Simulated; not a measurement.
# Calculated records

### Pd(110) / 4.25 Å vacuum / Pd(110): current against voltage

The cell holds 34 atoms: 34 Pd. Cell: a = 2.751 Å, b = 3.890 Å, c = 62.258 Å, α = 90.0°, β = 90.0°, γ = 90.0°. It derives from Pd. Regions: left lead, 17 atoms (17 Pd); right lead, 17 atoms (17 Pd). Vacuum lies along c.

```yaml
method: plane-wave DFT, PBE, PAW files; density and current solved under bias between two reservoirs (Landauer), atoms on ideal sites; PAW set soft_1 (and 2 further levels or steps)
program: unnamed code
settings_of_one_run: cutoff 420 eV, 7×5×1 k-mesh, Fermi-Dirac occupations, smearing width 0.1 eV, left face Pd(110), right face Pd(110), gap 4.25 A, plane to plane, PAW set soft 1
cost: 2 runs, 3.6 h in all on 4 threads of Arm Neoverse V1, shared host (the runs of this entry)
notes: The program’s warnings: xc potential rough in thin density. On every other k-point the current differs by up to 3.6 % (at 0.3 V), a sign, though no proof, that the mesh serves.
conductance_at_0_v: 2.2e14 S/m²
current_density_at_0p3_v: 4.76e13 A/m²
current_density_at_0p6_v: 9.06e13 A/m²
current_density_at_1_v: 1.48e14 A/m²
current_density_at_1p5_v: 2.12e14 A/m²
current_density_at_2_v: 2.73e14 A/m²
voltage_drop_at_2_v: 1.92 V
```

The junction passes 2.7e14 A/m² at 2 V and has a conductance of 2.2e14 S/m² at 0 V. With 0.31 G0 per surface cell the junction lies between tunnelling and contact.

[Logs are printed without paths, hosts, clocks, repeated set-up lines and the standing remarks that a program may print on its own settings, such as how far it seeks lower states.]

[Hosts, paths, dates, database ids (printed as entryN), source tags and the programs' standing remarks are cut or masked in the printed files.]
